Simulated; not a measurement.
# WO2 monolayer (2H): modes against uniaxial strain along a, the zigzag direction, with the width clamped

Wanted: the shifts of the zone-centre modes of WO2 monolayer (2H) with strain.

Method: DFT LDA, scalar-relativistic, plane waves, PAW; PAW set soft_1.

### 1. The starting structure

The cell holds 3 atoms: 1 W and 2 O. Cell: a = 2.820 Å, b = 2.820 Å, c = 28.700 Å, α = 90.0°, β = 90.0°, γ = 120.0°. Vacuum lies along c. The height across the vacuum is the one that the program set for its solve, not the one typed.

### 2. Bringing the structure to rest

The cell and atoms are relaxed, since residual forces and stress would shift the frequencies. The program lengthens the typed cell of 20.0 Å along the normal to 28.7 Å, as its cut-off of the electrostatics needs, and moves no atom.

File input.yaml:

```yaml
crystal:
  lattice:
    - [2.82, 0.0, 0.0]
    - [-1.41, 2.44219, 0.0]
    - [0.0, 0.0, 20.0]
  atoms:
    - { symbol: W, position: [0.333333, 0.666667, 0.5] }
    - { symbol: O, position: [0.666667, 0.333333, 0.56125] }
    - { symbol: O, position: [0.666667, 0.333333, 0.43875] }
  periodic: [true, true, false]
kpoints:
  mp_grid: { grid: [12, 12, 1] }
hamiltonian:
  xc: lda
  pseudopotentials: { kind: paw, paw: { folder: soft_1 }, xc_functional: pbe }
scf:
  occupations: { method: gaussian, width: 0.02 }
output:
  forces: true
  stress: true
  eigenvalues: true
relax:
  adjacent_minimum: "off"
  f_tol: 0.005
  max_steps: 80
  cell: { stress_2d_tol: 0.02 }
```

Started as:

```
dft run input.yaml --threads 4 --pin off --max-ram 16384MiB --backend cpu --events-out ev --progress --plain --runs-dir out
```

Numbers of over 12 decimals in the logs are rounded to 6 here.

Log:

```text
Warning: crystal.periodic: the lattice vector that does not repeat stood 0.000° off the slab's normal, 20.000 Å along it as the deck builds it. The run solves the slab on a vector along the normal, 28.700 Å long, with every atom where it was (on the deck's vector they left 17.55 Å outside them, and the widest stretch free of ions among them is 1.23 Å). A fractional position that the run reports is one of the run's ce [...]
Warning: the atoms were moved onto the symmetric positions of the space group found under crystal.symmetry.tolerance 1.0e-5 (fractional; no operation is sought that the atoms, as they stand in a round, miss by more than twice it, and no atom is moved by as much as it), and the run uses the moved positions. Before a round's move an operation carried an atom to 3.76e-6 Å from where it should land, the largest such dist [...]
crystal.periodic: the lattice vector that does not repeat stood 0.000° off the slab's normal, 20.000 Å along it as the deck builds it. The run solves the slab on a vector along the normal, 28.700 Å long, with every atom where it was (on the deck's vector they left 17.55 Å outside them, and the widest stretch free of ions among them is 1.23 Å). A fractional position that the run reports is one of the run's cell, which [...]
Engine: dft, aarch64-unknown-linux-gnu
Pseudopotentials: kind: paw
Pseudopotential: W, paw, valence charge 14, recommended cutoff 420 eV (normal), soft_1/W.paw
Pseudopotential: O, paw, valence charge 6, recommended cutoff 420 eV (normal), soft_1/O.paw
Functional definition: SPW92
  exchange = slater_x
  correlation = pw_c
Crystal: 3 atoms, lattice volume = 197.656 Å³
Basis set: ecut = 420 eV, 3899 PW (Γ)
Bands: 17, of which v1, the nominal top of the filled ones, is band 13 counted from 1 (12 counted from 0)
Symmetry: 12 space group operations
Space group: P-6m2 (ITA 187), of the structure as read, at distance tolerance 5.8e-5 Å
k-points: 19 of 144 (time reversal used)
Non-local potential: W, projectors of the file, l = 0: 3, l = 1: 2, l = 2: 2, l = 3: 1
Non-local potential: O, projectors of the file, l = 0: 2, l = 1: 2, l = 2: 1
PAW form: soft (Blöchl's): semilocal exchange-correlation on the pseudo side does not see the compensation charge
PAW frozen core: W, regenerated for the run's functional, and the local potential with it (the file was generated under x = pbe(κ = 0.804, μ = 0.219515), c = pbe(β = 0.066725))
PAW frozen core: O, regenerated for the run's functional, and the local potential with it (the file was generated under x = pbe(κ = 0.804, μ = 0.219515), c = pbe(β = 0.066725))
PAW one-centre angular grid: W, 590 points (default); XC on 64 Gauss nodes
PAW one-centre angular grid: O, 110 points (default); XC on 64 Gauss nodes
Initial density: superposition of atomic densities (neutral atoms: chi_scale 0, normalization atom)
Initial wavefunctions: pseudopotential atomic-orbital guess
Functional: x = slater, c = lda
SCF iter   1: F=—  HF=-11244.349523 eV  |F-HF|=—  |Δ(HF+E_count)|=         —  Δρ=6.64e-2  dr2=9.37e0  ethr=3.10e-3  ⟨swp⟩=14.5  Hψ=2958  notcnv=0
preconditioner: auto → none  [insulator: Δε(μ)=1.886 eV  Ē_g=13.352 eV  σ=0.020 eV  W_gap=1.00  n_scr=16 (ndim 8)  ℏωp=11.2 eV  f_vac=0.800  D(μ)=0.00/eV (n_scr^D=0)  ε∞_Penn≈1.7]
SCF iter   2: F=—  HF=-11244.727820 eV  |F-HF|=—  |Δ(HF+E_count)|=   3.78e-1  Δρ=8.07e-2  dr2=1.45e1  ethr=3.10e-3  ⟨swp⟩=6.6  Hψ=1514  notcnv=0
preconditioner: auto → LDOS  [insulator: Δε(μ)=0.209 eV  Ē_g=10.711 eV  σ=0.020 eV  W_gap=0.57  n_scr=16 (ndim 8)  ℏωp=11.2 eV  f_vac=0.807  D(μ)=0.99/eV (n_scr^D=8)  ε∞_Penn≈2.1  β→1.0]
SCF iter   3: F=—  HF=-11242.161864 eV  |F-HF|=—  |Δ(HF+E_count)|=    2.57e0  Δρ=1.21e-2  dr2=9.84e-2  ethr=3.10e-3  ⟨swp⟩=5.3  Hψ=1212  notcnv=0
SCF iter   4: F=—  HF=-11242.146965 eV  |F-HF|=—  |Δ(HF+E_count)|=   1.49e-2  Δρ=2.09e-3  dr2=2.11e-2  ethr=3.78e-4  ⟨swp⟩=3.6  Hψ=1010  notcnv=0
SCF iter   5: F=—  HF=-11242.142157 eV  |F-HF|=—  |Δ(HF+E_count)|=   4.81e-3  Δρ=1.09e-3  dr2=4.02e-3  ethr=8.10e-5  ⟨swp⟩=3.1  Hψ=728  notcnv=0
SCF iter   6: F=—  HF=-11242.141326 eV  |F-HF|=—  |Δ(HF+E_count)|=   8.31e-4  Δρ=2.78e-4  dr2=1.91e-4  ethr=1.55e-5  ⟨swp⟩=3.8  Hψ=840  notcnv=0
SCF iter   7: F=—  HF=-11242.141293 eV  |F-HF|=—  |Δ(HF+E_count)|=   3.31e-5  Δρ=5.32e-5  dr2=8.08e-6  ethr=7.34e-7  ⟨swp⟩=4.1  Hψ=755  notcnv=0
SCF iter   8: F=—  HF=-11242.141389 eV  |F-HF|=—  |Δ(HF+E_count)|=   9.55e-5  Δρ=1.16e-5  dr2=3.77e-7  ethr=3.11e-8  ⟨swp⟩=3.1  Hψ=648  notcnv=0
SCF iter   9: F=-11242.141389 eV  HF=-11242.141389 eV  |F-HF|=2.02e-8  |Δ(HF+E_count)|=   8.66e-8  Δρ=2.72e-6  dr2=2.52e-8  ethr=3.85e-10  ⟨swp⟩=12.7  Hψ=2293  notcnv=0
SCF 1 converged in 9 iterations: F = -11242.141389 eV  dr2 = 2.52e-8
  greatest PAW one-centre occupation: 0.999 electrons in one spin orbital (limit 2), on the W atom at site 0 (counted from 0), in its partial waves of l = 0
relax step   1: F+E_penalty+E_count = -11242.14138851 eV  Δ(F+E_penalty+E_count) = +0.000e0 eV  max|allowed force component| = 5.017e-1 eV/Å  Δτ_max = 0.0000 Å  P = -4.461 N/m  Ω = 197.656 Å³  fix = [c, alpha, beta]  reactions: c -0.000 N/m  (9 SCF iters, dr2 threshold 1.00e-7 eV, accepted)
Crystal: 3 atoms, lattice volume = 192.655 Å³
Basis set: ecut = 420 eV, 3815 PW (Γ)
Initial density: handed on by an earlier stage of this run
Initial wavefunctions: those handed on with the density
iter 1 solved again at ethr=1.25e-5 eV; its pass at ethr=3.10e-3 eV (dr2=3.25e-3 eV) is discarded
SCF iter   1: F=—  HF=-11242.167295 eV  |F-HF|=—  |Δ(HF+E_count)|=         —  Δρ=1.94e-3  dr2=6.01e-3  ethr=1.25e-5  ⟨swp⟩=5.4  Hψ=3315  notcnv=0
eigensolver tolerance schedule calibrated: the retry pair's looser diagonalisation under-reported the residual by θ = 0.46 (0.19/decade); ethr = c·dr2/N_el runs at the constant in force after the calibration composes with the one it found (an armed cap, an earlier calibration), c = 2.7e-2
preconditioner: auto → none  [insulator: Δε(μ)=1.546 eV  Ē_g=12.098 eV  σ=0.020 eV  W_gap=1.00  n_scr=16 (ndim 8)  ℏωp=11.4 eV  f_vac=0.811  D(μ)=0.00/eV (n_scr^D=0)  ε∞_Penn≈1.9]
SCF iter   2: F=—  HF=-11242.165509 eV  |F-HF|=—  |Δ(HF+E_count)|=   1.79e-3  Δρ=8.40e-4  dr2=1.23e-3  ethr=6.28e-6  ⟨swp⟩=4.2  Hψ=880  notcnv=0
SCF iter   3: F=—  HF=-11242.165413 eV  |F-HF|=—  |Δ(HF+E_count)|=   9.55e-5  Δρ=5.57e-4  dr2=6.77e-4  ethr=1.29e-6  ⟨swp⟩=4.2  Hψ=1007  notcnv=0
SCF iter   4: F=—  HF=-11242.165403 eV  |F-HF|=—  |Δ(HF+E_count)|=   1.08e-5  Δρ=2.34e-4  dr2=9.70e-5  ethr=7.07e-7  ⟨swp⟩=2.9  Hψ=570  notcnv=0
SCF iter   5: F=—  HF=-11242.165392 eV  |F-HF|=—  |Δ(HF+E_count)|=   1.05e-5  Δρ=5.51e-5  dr2=4.96e-6  ethr=1.01e-7  ⟨swp⟩=3.7  Hψ=759  notcnv=0
SCF iter   6: F=-11242.165392 eV  HF=-11242.165392 eV  |F-HF|=3.55e-8  |Δ(HF+E_count)|=   3.43e-7  Δρ=9.33e-6  dr2=8.81e-8  ethr=3.13e-10  ⟨swp⟩=10.1  Hψ=2601  notcnv=0
the search or the solves at the SCF's close seem to have found levels that the self-consistency loop had missed (the run counts 1). By its estimate they hold under 1e-12 electrons; where the run keeps them, the occupations were computed again with them
SCF 2 converged in 6 iterations: F = -11242.165392 eV  dr2 = 8.81e-8
relax step   2: F+E_penalty+E_count = -11242.16539181 eV  Δ(F+E_penalty+E_count) = -2.400e-2 eV  max|allowed force component| = 1.478e-1 eV/Å  Δτ_max = 0.0016 Å  P = +0.992 N/m  Ω = 192.655 Å³  energy of the carried Pulay correction = +3.357e-3 eV  fix = [c, alpha, beta]  reactions: c +0.000 N/m  (6 SCF iters, dr2 threshold 3.00e-7 eV, accepted)
Crystal: 3 atoms, lattice volume = 194.058 Å³
Basis set: ecut = 420 eV, 3839 PW (Γ)
iter 1 solved again at ethr=1.27e-6 eV; its pass at ethr=3.10e-3 eV (dr2=3.29e-4 eV) is discarded
SCF iter   1: F=—  HF=-11242.166814 eV  |F-HF|=—  |Δ(HF+E_count)|=         —  Δρ=6.65e-4  dr2=3.65e-4  ethr=1.27e-6  ⟨swp⟩=5.4  Hψ=3066  notcnv=0
preconditioner: auto → none  [insulator: Δε(μ)=1.376 eV  Ē_g=12.091 eV  σ=0.020 eV  W_gap=1.00  n_scr=16 (ndim 8)  ℏωp=11.3 eV  f_vac=0.812  D(μ)=0.00/eV (n_scr^D=0)  ε∞_Penn≈1.9]
SCF iter   2: F=—  HF=-11242.166717 eV  |F-HF|=—  |Δ(HF+E_count)|=   9.69e-5  Δρ=2.78e-4  dr2=9.37e-5  ethr=1.27e-6  ⟨swp⟩=2.4  Hψ=547  notcnv=0
SCF iter   3: F=—  HF=-11242.166815 eV  |F-HF|=—  |Δ(HF+E_count)|=   9.78e-5  Δρ=2.41e-4  dr2=9.89e-5  ethr=3.60e-7  ⟨swp⟩=3.4  Hψ=693  notcnv=0
SCF iter   4: F=—  HF=-11242.166795 eV  |F-HF|=—  |Δ(HF+E_count)|=   1.99e-5  Δρ=5.78e-5  dr2=2.30e-6  ethr=3.60e-7  ⟨swp⟩=2.7  Hψ=515  notcnv=0
SCF iter   5: F=-11242.166795 eV  HF=-11242.166796 eV  |F-HF|=9.16e-8  |Δ(HF+E_count)|=   3.94e-7  Δρ=1.56e-5  dr2=1.93e-7  ethr=1.15e-9  ⟨swp⟩=9.2  Hψ=2550  notcnv=0
SCF 3 converged in 5 iterations: F = -11242.166795 eV  dr2 = 1.93e-7
relax step   3: F+E_penalty+E_count = -11242.16679548 eV  Δ(F+E_penalty+E_count) = -1.404e-3 eV  max|allowed force component| = 4.941e-2 eV/Å  Δτ_max = 0.0092 Å  P = -0.045 N/m  Ω = 194.058 Å³  energy of the carried Pulay correction = +2.406e-3 eV  fix = [c, alpha, beta]  reactions: c -0.000 N/m  (5 SCF iters, dr2 threshold 3.00e-7 eV, accepted)
[...]
relax step   4: F+E_penalty+E_count = -11242.16698480 eV  Δ(F+E_penalty+E_count) = -1.893e-4 eV  max|allowed force component| = 1.276e-3 eV/Å  Δτ_max = 0.0019 Å  P = -0.005 N/m  Ω = 193.922 Å³  energy of the carried Pulay correction = +2.498e-3 eV  fix = [c, alpha, beta]  reactions: c -0.000 N/m  (5 SCF iters, dr2 threshold 1.53e-7 eV, accepted)
[...]
relax step   5: F+E_penalty+E_count = -11242.16478172 eV  Δ(F+E_penalty+E_count) = +2.203e-3 eV  max|allowed force component| = 1.995e-3 eV/Å  Δτ_max = 0.0000 Å  P = -0.073 N/m  Ω = 193.922 Å³  fix = [c, alpha, beta]  reactions: c -0.000 N/m  stress off target by 7.30e-2 N/m on what of the cell is left free  SCF on the basis re-selected at this cell (its energy is not comparable with the rows above)  (7 SCF iters)
[...]
relax step   6: F+E_penalty+E_count = -11242.16483368 eV  Δ(F+E_penalty+E_count) = -5.196e-5 eV  max|allowed force component| = 1.043e-3 eV/Å  Δτ_max = 0.0000 Å  P = +0.002 N/m  Ω = 193.852 Å³  energy of the carried Pulay correction = +4.662e-5 eV  fix = [c, alpha, beta]  reactions: c +0.000 N/m  (5 SCF iters, dr2 threshold 8.59e-9 eV, accepted)
iter 1 solved again at ethr=1.64e-7 eV; its pass at ethr=3.10e-3 eV (dr2=4.27e-5 eV) is discarded
SCF iter   1: F=—  HF=-11242.164698 eV  |F-HF|=—  |Δ(HF+E_count)|=         —  Δρ=1.40e-6  dr2=1.70e-9  ethr=1.64e-7  ⟨swp⟩=7.2  Hψ=5095  notcnv=0
eigensolver tolerance schedule: the retry pair's looser diagonalisation over-reported the residual by 25167.32 of it (diagonalisation noise at an unbounded share of the residual, at the tolerance the schedule requests for it); recorded, not acted on — ethr = c·dr2/N_el stays at c = 1.0e-1
SCF iter   2: F=—  HF=-11242.164799 eV  |F-HF|=—  |Δ(HF+E_count)|=   1.01e-4  Δρ=9.08e-7  dr2=2.03e-9  ethr=6.52e-12  ⟨swp⟩=7.1  Hψ=1486  notcnv=0
SCF iter   3: F=—  HF=-11242.164799 eV  |F-HF|=—  |Δ(HF+E_count)|=  4.91e-10  Δρ=6.10e-7  dr2=3.83e-10  ethr=6.52e-12  ⟨swp⟩=2.6  Hψ=478  notcnv=0
SCF iter   4: F=—  HF=-11242.164799 eV  |F-HF|=—  |Δ(HF+E_count)|=  3.82e-11  Δρ=5.24e-7  dr2=5.27e-10  ethr=1.47e-12  ⟨swp⟩=3.8  Hψ=741  notcnv=0
SCF iter   5: F=—  HF=-11242.164799 eV  |F-HF|=—  |Δ(HF+E_count)|=  8.91e-11  Δρ=7.92e-8  dr2=2.32e-11  ethr=1.47e-12  ⟨swp⟩=3.2  Hψ=640  notcnv=0
SCF iter   6: F=-11242.164799 eV  HF=-11242.164799 eV  |F-HF|=2.36e-11  |Δ(HF+E_count)|=  3.27e-11  Δρ=2.20e-8  dr2=1.03e-12  ethr=1.00e-12  ⟨swp⟩=12.0  Hψ=2700  notcnv=0
SCF 7 converged in 6 iterations: F = -11242.164799 eV  dr2 = 1.03e-12
relax step   7: F+E_penalty+E_count = -11242.16479856 eV  Δ(F+E_penalty+E_count) = +3.512e-5 eV  max|allowed force component| = 1.038e-3 eV/Å  Δτ_max = 0.0000 Å  P = +0.001 N/m  Ω = 193.852 Å³  fix = [c, alpha, beta]  reactions: c +0.000 N/m  stress off target by 1.26e-3 N/m on what of the cell is left free  SCF on the basis re-selected at this cell (its energy is not comparable with the rows above)  (6 SCF iters)
basis re-selected at this cell: Δ(F+E_penalty+E_count) = +3.512e-5 eV, ΔP = -0.001 N/m vs the last step (what re-selecting the basis moved, of the pressure what is left beyond the Pulay correction that the steps carried, after the strain that the cell walked since its last selection, with what the two solves' SCF thresholds leave and, on support functions, any second-order correction that the steps lacked; it is no m [...]
SCF converged after 6 iterations
Free energy (F): -11242.164799 eV
Harris-Foulkes:  -11242.164799 eV  (|F-HF|=2.36e-11)
Internal energy: -11242.164799 eV  (E = F + TS)
E sigma→0 (E₀):  -11242.164799 eV
Fermi energy:    -5.847824 eV
--- Per-component energies (eV) ---
  E_band       = -712.295253
  E_kinetic    = 758.307195
  E_local      = -56351.844318  (includes V_loc(G=0)·N_el)
  E_nonlocal   = 88.619267
  E_hartree    = 27729.923512
  E_xc         = -406.497064
  E_vxc        = -412.265442  (∫ρ·V_xc dr)
  E_paw        = -8627.172891  (= ΣΔE_a)
  E_vpaw       = -254.960835  (= ΣTr[D̂ρ^β])
  E_aug_tail   = 0.001754  (compensation charges beyond the density's cutoff)
  E_ewald      = 25566.020654
  E_core_change = 0.477092  (= ΣΔE_core)
  E_smearing   = -0.000000  (= −TS)
  E_closure    = 0.000000  (closes the sum)
  Σ components = -11242.164799   (vs F -11242.164799, Δ=0.00e0)
--- Forces (eV/Å), atoms counted from 1 ---
  atom   1  W      0.00000000    -0.00000000     0.00000000
  atom   2  O      0.00000000     0.00000000     0.00103819
  atom   3  O      0.00000000     0.00000000    -0.00103819
  max |Σ_I F_I| component: 3.98e-16 eV/Å
--- 2D stress c σ (N/m, compression-positive) ---
        0.001258      -0.000000       0.000000
        0.000000       0.001258       0.000000
        0.000000       0.000000       0.000000
  P = ½ c Tr σ = 0.0013 N/m
--- Band table (eV; the first three rows and the last of 19) ---
  k-point 0: bands = [... 9 lower, -11.2804, -11.2804, -10.2749, -6.5520, -4.5578, -4.5578, -3.5560, -3.5560]
  k-point 1: bands = [... 9 lower, -11.5738, -11.4255, -10.0853, -6.7963, -4.5260, -4.4240, -3.6819, -3.3538]
  k-point 2: bands = [... 9 lower, -12.0896, -11.7892, -9.9083, -7.4768, -4.3973, -4.0623, -3.7765, -2.8385]
  k-point 18: bands = [... 9 lower, -12.5031, -11.1508, -10.5758, -8.2520, -5.1435, -1.8732, -1.7377, -1.2631]
--- Relaxed structure (5 steps of the walk, 5 accepted, 2 SCFs on fresh bases) ---
  F+E_penalty+E_count = -11242.16479856 eV   max|allowed force component| = 1.038e-3 eV/Å   (the final SCF, on the basis selected at the relaxed cell)
  cell:  # Å, volume = 193.8523 Å³
    - [2.792732, 0.0, 0.0]
    - [-1.396366, 2.418577, 0.0]
    - [0.0, 0.0, 28.700000]
  atoms:
    - { symbol: W, position: [0.333333, 0.666667, 0.348432] }
    - { symbol: O, position: [0.666667, 0.333333, 0.390803] }
    - { symbol: O, position: [0.666667, 0.333333, 0.306061] }
```

The job ended after 13 s (4 threads of Arm Neoverse V2, shared host; peak memory 0.44 GiB).

Relaxation path:

| step | energy less that of the first step (eV) | largest force component (eV/Å) | volume (Å³) |
| --- | --- | --- | --- |
| 1 | 0.0000 | 0.5017 | 197.66 |
| 2 | -0.0240 | 0.1478 | 192.66 |
| 3 | -0.0254 | 0.0494 | 194.06 |
| 4 | -0.0256 | 0.0013 | 193.92 |
| 5* | -0.0234 | 0.0020 | 193.92 |
| 6 | -0.0234 | 0.0010 | 193.85 |
| 7* | -0.0234 | 0.0010 | 193.85 |

Relaxation steps marked * repeat the geometry before them on a plane-wave basis chosen anew for their cell, so energy and pressure can jump there.

The run keeps the 12 symmetry operations that it works with, so distortions that break them were not tested.

| cell as run | before | after | change |
| --- | --- | --- | --- |
| a (Å) | 2.820 | 2.793 | -1.0 % |
| b (Å) | 2.820 | 2.793 | -1.0 % |

Final coordinates:

```cif
data_structure
_symmetry_space_group_name_H-M 'P 1'
_symmetry_Int_Tables_number 1
_cell_length_a 2.7927
_cell_length_b 2.7927
_cell_length_c 28.7000
_cell_angle_alpha 90.000
_cell_angle_beta 90.000
_cell_angle_gamma 120.000
_cell_volume 193.85
loop_
_atom_site_label
_atom_site_type_symbol
_atom_site_fract_x
_atom_site_fract_y
_atom_site_fract_z
_atom_site_occupancy
W1 W 0.33333 0.66667 0.34843 1
O2 O 0.66667 0.33333 0.39080 1
O3 O 0.66667 0.33333 0.30606 1
```

Numbers from this step:

```
gap on the k-mesh : 1.409 eV
area per atom     : 2.251 Å²
```

The relaxation ends with a largest force component of 0.0010 eV/Å.

### 3. Tight relaxation

Phonons need small forces and stress, so the relaxation is finished with tight tolerances on 12×12×1 k points.

input.yaml, the sections that differ from step 2:

```yaml
crystal:
  lattice:
    - [2.7927317448, 0.0, 0.0]
    - [-1.3963658724, 2.418576637, 0.0]
    - [0.0, 0.0, 28.7]
  atoms:
    - { symbol: W, position: [0.3333333333, 0.6666666667, 0.3484320557] }
    - { symbol: O, position: [0.6666666667, 0.3333333333, 0.3908030299] }
    - { symbol: O, position: [0.6666666667, 0.3333333333, 0.3060610816] }
  periodic: [true, true, false]
scf:
  occupations: { method: fixed }
relax:
  adjacent_minimum: "off"
  f_tol: 0.001
  max_steps: 60
  cell: { stress_2d_tol: 0.002 }
# kpoints, hamiltonian, output: as in step 2
```

Log:

```text
[...]
Crystal: 3 atoms, lattice volume = 193.852 Å³
Basis set: ecut = 420 eV, 3827 PW (Γ)
Bands: 17, of which v1, the nominal top of the filled ones, is band 13 counted from 1 (12 counted from 0)
Symmetry: 12 space group operations
[...]
k-points: 19 of 144 (time reversal used)
[...]
--- Relaxed structure (3 steps of the walk, 3 accepted, 1 SCFs on fresh bases) ---
[...]
cell:  # Å, volume = 193.8515 Å³
    - [2.792726, 0, 0]
    - [-1.396363, 2.418572, 0]
    - [0, 0, 28.7]
  atoms:
    - { symbol: W, position: [0.333333, 0.666667, 0.348432] }
    - { symbol: O, position: [0.666667, 0.333333, 0.390804] }
    - { symbol: O, position: [0.666667, 0.333333, 0.306060] }
[key lines of the parts left out:]
SCF converged after 10 iterations
Free energy (F): -11242.164799 eV
Fermi energy:    -6.552318 eV
P = ½ c Tr σ = 0.0001 N/m
```

Run time: 7.7 s. Hardware: 4 threads; peak memory 0.43 GiB.

Little changed from the start: no atom moved by 0.005 Å and no cell edge by 0.1 %.

The largest force component left is 0.0032 meV/Å, within the tolerances set.

(Part 1 of 2 ends here.)

[Logs are printed without paths, hosts, clocks, repeated set-up lines and the standing remarks that a program may print on its own settings, such as how far it seeks lower states.]

[Hosts, paths, dates, database ids (printed as entryN), source tags and the programs' standing remarks are cut or masked in the printed files.]
